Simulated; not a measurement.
# CH2 on Ag(100), ontop start, 2x2 cell: work function, bands and core levels, part 4 of 4

Aim: how the adsorbate changes the work function, the valence spectrum and the core levels in CH2 on Ag(100), ontop start, 2x2 cell. Spin–orbit coupling is left out of the bands throughout.

DFT, PBE, plane-wave PAW, scalar-relativistic; PAW set soft_1.

So far. Step 2 (The clean face): At the Fermi level the DOS is 1.37 states/eV a cell. Step 4 (Bands by layer): The largest force component on a free atom is 0.001 eV/Å, so the atoms are at rest for these settings too. At the Fermi level the DOS is 7.01 states/eV a cell.

**9. Constant-energy maps**

System of this step: Ag20H2C. The cell holds 23 atoms: 2 H, 1 C and 20 Ag. Cell: a = 5.869 Å, b = 5.869 Å, c = 25.870 Å, α = 90.0°, β = 90.0°, γ = 90.0°. It derives from Ag. How the cell was made: adsorbate; added: CH2; site: ontop; coverage 0.25 monolayer; cell: 2x2; on one face. Regions: ad, 3 atoms (2 H and 1 C); L1, 4 atoms (4 Ag); L2, 4 atoms (4 Ag); L3, 4 atoms (4 Ag); rest, 8 atoms (8 Ag). Vacuum lies along c.

Analysers record intensity over the zone at fixed energy, so the same weights are taken on a square grid of wave vectors.

File input.yaml:

```yaml
crystal:
  lattice:
    - [5.8689862838, 0.0, 0.0]
    - [0.0, 5.8689862838, 0.0]
    - [0.0, 0.0, 25.87]
  atoms:
    - { symbol: H, position: [0.1562390833, 0.0, 0.7129537143] }
    - { symbol: H, position: [0.846204452, 0.0, 0.7131102161] }
    - { symbol: C, position: [0.0009904974, 0.0, 0.6893365781] }
    - { symbol: Ag, position: [-8.65817e-05, 0.0, 0.6109658565] }
    - { symbol: Ag, position: [0.4999347562, 0.0, 0.6069063094] }
    - { symbol: Ag, position: [8.07981e-05, 0.5, 0.6141575797] }
    - { symbol: Ag, position: [0.5000582463, 0.5, 0.6075538341] }
    - { symbol: Ag, position: [0.2466769276, 0.250731862, 0.5305512499] }
    - { symbol: Ag, position: [0.7533429631, 0.2507047234, 0.5305636567] }
    - { symbol: Ag, position: [0.2466769276, 0.749268138, 0.5305512499] }
    - { symbol: Ag, position: [0.7533429631, 0.7492952766, 0.5305636567] }
    - { symbol: Ag, position: [0.0, 0.0, 0.450328566] }
    - { symbol: Ag, position: [0.5, 0.0, 0.450328566] }
    - { symbol: Ag, position: [0.0, 0.5, 0.450328566] }
    - { symbol: Ag, position: [0.5, 0.5, 0.450328566] }
    - { symbol: Ag, position: [0.25, 0.25, 0.37011983] }
    - { symbol: Ag, position: [0.75, 0.25, 0.37011983] }
    - { symbol: Ag, position: [0.25, 0.75, 0.37011983] }
    - { symbol: Ag, position: [0.75, 0.75, 0.37011983] }
    - { symbol: Ag, position: [0.0, 0.0, 0.289911094] }
    - { symbol: Ag, position: [0.5, 0.0, 0.289911094] }
    - { symbol: Ag, position: [0.0, 0.5, 0.289911094] }
    - { symbol: Ag, position: [0.5, 0.5, 0.289911094] }
kpoints:
  mp_grid: { grid: [6, 6, 1] }
scf:
  occupations: { method: fermi_dirac, width: 0.05 }
  n_extra_bands: 26
hamiltonian:
  xc: pbe
  pseudopotentials: { kind: paw, paw: { folder: soft_1 } }
output:
  forces: true
  write_potential: true
  volumetric_format: []
  eigenstates:
    kpoints:
      - [-0.2404558, -0.2404558, 0.0]
      - [-0.1370846, -0.2404558, 0.0]
      - [-0.0337132, -0.2404558, 0.0]
      - [0.0696582, -0.2404558, 0.0]
      - [0.1730294, -0.2404558, 0.0]
      - [0.2764008, -0.2404558, 0.0]
      # [... 161 more points ...]
      - [-0.1033714, 0.0, 0.0]
      - [0.0, 0.0, 0.0]
    e_range: [-3.0, 1.5]
    unfold:
      supercell_matrix: [[2, 0, 0], [0, 2, 0], [0, 0, 1]]
      layers:
        axis: 3
        edges: [0.135292, 0.429357, 0.429457, 0.568958, 0.569058, 0.867727]
efield:
  axis: 3
  dipole_correction: true
```

The run is started by

```sh
> dft run input.yaml --threads 8 --pin off --max-ram 40960MiB --backend cuda --events-out ev --progress --plain --runs-dir out
```

Numbers of over 12 decimals in the logs are rounded to 6 here.

What it wrote:

```text
[...]
Crystal: 23 atoms, lattice volume = 891.092 Å³
Basis set: ecut = 420 eV, 17355 PW (Γ), exchange–correlation on 80×80×360 points (8 copies of the dense FFT grid, shifted against one another)
Bands: 219, of which v1, the nominal top of the filled ones, is band 193 counted from 1 (192 counted from 0)
Symmetry: 2 space group operations
[...]
k-points: 16 of 36 (time reversal used)
[...]
SCF iter   1: F=—  HF=-152097.838214 eV  |F-HF|=—  |Δ(HF+E_count)|=         —  Δρ=5.25e-2  dr2=4.75e1  ethr=3.10e-3  p=0.000 e·Å  D=1.42e-6 V/Å  ΔV_dip=-0.00 eV  dr2_dipole=8.27e0  V_vac-E_F(+/−)=4.88/4.88 eV  ⟨swp⟩=6.1  Hψ=13283  notcnv=0  defer=89
[...]
SCF iter   6: F=—  HF=-152089.035048 eV  |F-HF|=—  |Δ(HF+E_count)|=   3.16e-3  Δρ=5.80e-4  dr2=4.68e-3  ethr=4.22e-5  p=-0.003 e·Å  D=-5.93e-4 V/Å  ΔV_dip=0.02 eV  dr2_dipole=1.49e-3  V_vac-E_F(+/−)=4.33/4.31 eV  ⟨swp⟩=2.1  Hψ=6084  notcnv=0  defer=250
[...]
SCF 1 converged in 12 iterations: F = -152089.039316 eV  dr2 = 4.20e-8
[...]
SCF converged after 12 iterations
[...]
```

Elapsed: 23 s, on 1 × NVIDIA GB200 with 8 threads of Arm Neoverse V2, shared host; peak memory 12 GiB.

This step gave:

```yaml
free_energy: -152089.0393 eV
energy_at_zero_smearing: -152089.0100 eV
smearing_term_ts: 0.05854 eV
fermi_energy: 4.060 eV
```

A(k, E = +0.00 eV), top over kx and ky. Zero: Fermi level; centre [0, 0, 0]; axes [1, 0, 0], [0, 1, 0].

Ten even steps from '0' (0.065 eV⁻¹) to '9' (0.755 eV⁻¹):
```
2433625443245423445263342
3100154345422245434510013
1000114365943495634110001
4100233545844485453320014
4111254445422245444521114
4533452323355533232543354
3112134433223223344312113
1212612222100012222162121
2243162134111114312613422
4367310101233321010137634
3372423332312132333242733
2533222322210122232223352
1235111211000001121115321
2533222322210122232223352
3372423332312132333242733
4367310101233321010137634
2243162134111114312613422
1212612222100012222162121
3112134433223223344312113
4533452323355533232543354
4111254445422245444521114
4100233545844485453320014
1000114365943495634110001
3100154345422245434510013
2433625443245423445263342
```
Columns: kx (Å⁻¹) from -1.33 to 1.33; rows upwards: ky (Å⁻¹) from -1.33 to 1.33.

A(k, E = -0.50 eV), top over kx and ky. Zero: Fermi level; centre [0, 0, 0]; axes [1, 0, 0], [0, 1, 0].

Values in eV⁻¹, 12 rows by 16 columns, each cell a mean:
```
0.19 0.15 0.15 0.22 0.30 0.34 0.32 0.31 0.31 0.32 0.34 0.30 0.22 0.15 0.15 0.19
0.26 0.22 0.22 0.26 0.23 0.45 0.66 0.68 0.68 0.66 0.45 0.23 0.26 0.22 0.22 0.26
0.22 0.15 0.15 0.23 0.27 0.28 0.27 0.23 0.23 0.27 0.28 0.27 0.23 0.15 0.15 0.22
0.27 0.21 0.26 0.24 0.18 0.17 0.17 0.32 0.32 0.17 0.17 0.18 0.24 0.26 0.21 0.27
0.25 0.28 0.32 0.25 0.15 0.17 0.17 0.21 0.21 0.17 0.17 0.15 0.25 0.32 0.28 0.25
0.29 0.46 0.39 0.21 0.14 0.16 0.19 0.23 0.23 0.19 0.16 0.14 0.21 0.39 0.46 0.29
0.29 0.46 0.39 0.21 0.14 0.16 0.19 0.23 0.23 0.19 0.16 0.14 0.21 0.39 0.46 0.29
0.25 0.28 0.32 0.25 0.15 0.17 0.17 0.21 0.21 0.17 0.17 0.15 0.25 0.32 0.28 0.25
0.27 0.21 0.26 0.24 0.18 0.17 0.17 0.32 0.32 0.17 0.17 0.18 0.24 0.26 0.21 0.27
0.22 0.15 0.15 0.23 0.27 0.28 0.27 0.23 0.23 0.27 0.28 0.27 0.23 0.15 0.15 0.22
0.26 0.22 0.22 0.26 0.23 0.45 0.66 0.68 0.68 0.66 0.45 0.23 0.26 0.22 0.22 0.26
0.19 0.15 0.15 0.22 0.30 0.34 0.32 0.31 0.31 0.32 0.34 0.30 0.22 0.15 0.15 0.19
```
Columns: kx (Å⁻¹) from -1.33 to 1.33; rows upwards: ky (Å⁻¹) from -1.33 to 1.33.

Levels are drawn here with a half width of 0.15 eV, so heights of A(k,E) don't compare between steps with other widths.

In the map at +0.00 eV the intensity peaks 1.13 Å⁻¹ from the map's centre (the map runs past the first zone), and 66 % of the points pass 30 % of that peak; the grid step of 0.11 Å⁻¹ is coarse against sharp contours.

**10. Outcome**

```json
{"work function": "4.36 eV (other face 4.29 eV)", "change from the clean face": "+0.16 eV", "Ag 4d centre of the filled part above −10 eV, from the plotted curve, layer 1": "-4.01 eV", "Ag 4d centre of the filled part above −10 eV, from the plotted curve, layer 3": "-4.21 eV", "Ag core shifts among the listed atoms, from the last listed one": "-0.12 to +0.00 eV"}
```

What this shows: The Fermi level of CH2 on Ag(100), ontop start, 2x2 cell lies 4.36 eV (other face 4.29 eV) below the vacuum, a change of +0.16 eV from the clean face. Only the strongest levels a point were stored, too few to count surface states. After relaxation C3 stands 2.06 Å above the top layer, bonded to 1 Ag atom at 2.03 Å. The bare lower face differs from the lower face of the clean 1×1 slab by 0.08 eV, a measure of the error from mesh and slab. Core shifts by the Z+1 route: Ag -0.12 to +0.00 eV. At 21.2 eV the valence spectrum has its highest listed peak within 10.8 eV at 3.5 eV (Ag 4d). At 1486.7 eV the valence spectrum has its highest listed peak within 13 eV at 3.5 eV (Ag 4d). The shell named is the one with most of the intensity, cross sections included, not always the one with most states there. Spin–orbit coupling is left out, which matters for the heavy atoms here. The slab's own atoms span 8.4 Å, so bulk bands appear as a few quantum-well levels, and states of the two faces can mix.

[Logs are printed without paths, hosts, clocks, repeated set-up lines and the standing remarks that a program may print on its own settings, such as how far it seeks lower states.]

[Hosts, paths, dates, database ids (printed as entryN), source tags and the programs' standing remarks are cut or masked in the printed files.]

[Maps of the electrostatic potential energy from the program leave out the sawtooth potential of an applied field or a dipole correction, so their vacuum need not be flat; work functions include it.]
